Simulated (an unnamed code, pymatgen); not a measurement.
# Indexing a powder pattern

The list is the powder pattern of one crystalline phase, taken with Cu Kα (mean) X-rays, λ = 1.54184 Å. It contains Ge, Mn, Sc and Li.

Simulated with pymatgen: kinematic powder X-ray diffraction, neutral independent atoms without anomalous dispersion, Lorentz-polarisation factor of an unpolarised beam without monochromator; isotropic B of 0.95 Å² (Ge), 1.16 Å² (Mn), 1.12 Å² (Sc) and 1.35 Å² (Li). Listed are all lines between 0° and 65°.

```
2θ (°)      I
16.369    0.7
24.751  100.0
33.084    2.1
33.224   54.7
34.201   96.5
37.250   73.2
47.592   51.5
47.696   64.6
48.322   70.0
50.565    3.3
50.763    0.1
54.465   20.0
59.274    1.9
59.991   30.3
61.853    0.5
```

Q: What are the crystal system, the lattice parameters and the possible space groups?

The lines index on tetragonal axes, where 1/d² = (h² + k²)/a² + l²/c². Least squares over the listed lines gives 1/a² = 0.068762 and 1/c² = 0.008525 Å⁻².

```
2θ (°)  1/d² obs  hkl  1/d² calc
16.369   0.03410  002    0.03410
24.751   0.07729  101    0.07729
33.084   0.13640  004    0.13640
33.224   0.13752  110    0.13752
34.201   0.14549  103    0.14549
37.250   0.17162  112    0.17162
47.592   0.27392  114    0.27393
47.696   0.27505  200    0.27505
48.322   0.28188  105    0.28189
50.565   0.30690  006    0.30690
50.763   0.30915  202    0.30915
54.465   0.35234  211    0.35234
59.274   0.41145  204    0.41145
59.991   0.42054  213    0.42054
61.853   0.44443  116    0.44443
```

Cell: a = 3.8135 Å, c = 10.8306 Å; volume 157.5 Å³.

All indices obey h+k+l=2n, so the lattice is body-centred (I). The space group sets no further condition on zones or rows. Absences alone leave I4, I-4, I4/m, I422, I4mm, I-4m2, I-42m and I4/mmm; intensities must choose among them.

The lines alone don't give the cell's content. In the model, 2 formula units of LiScMnGe2 fill the cell, 15.8 Å³ a site, density 5.32 g/cm³.

Structure used (LiScMnGe₂, I-4m2 (no. 119)):

| site | atom | x | y | z |
| --- | --- | --- | --- | --- |
| 4e | Ge | 0 | 0 | 0.3883 |
| 2d | Mn | 1/2 | 0 | 1/4 |
| 2a | Sc | 0 | 0 | 0 |
| 2c | Li | 0 | 1/2 | 1/4 |

A made-up structure: cell and coordinates come from a PBEsol relaxation of a made-up starting structure.

What the underlying runs cost (LiScMnGe2), all on 4 threads of Arm Neoverse V1, shared host:

| program | run | level | atoms | k-mesh | cutoff | wall time |
| --- | --- | --- | --- | --- | --- | --- |
| pymatgen | X-ray powder pattern | – | – | – | – | 1.4 s |
| unnamed code | cell relaxation | PBEsol, spin-polarised | 5 | 9×9×9 | 420 eV | 2.1 min |

[Logs are printed without paths, hosts, clocks, repeated set-up lines and the standing remarks that a program may print on its own settings, such as how far it seeks lower states.]

[A formula made up here can match a known compound.]
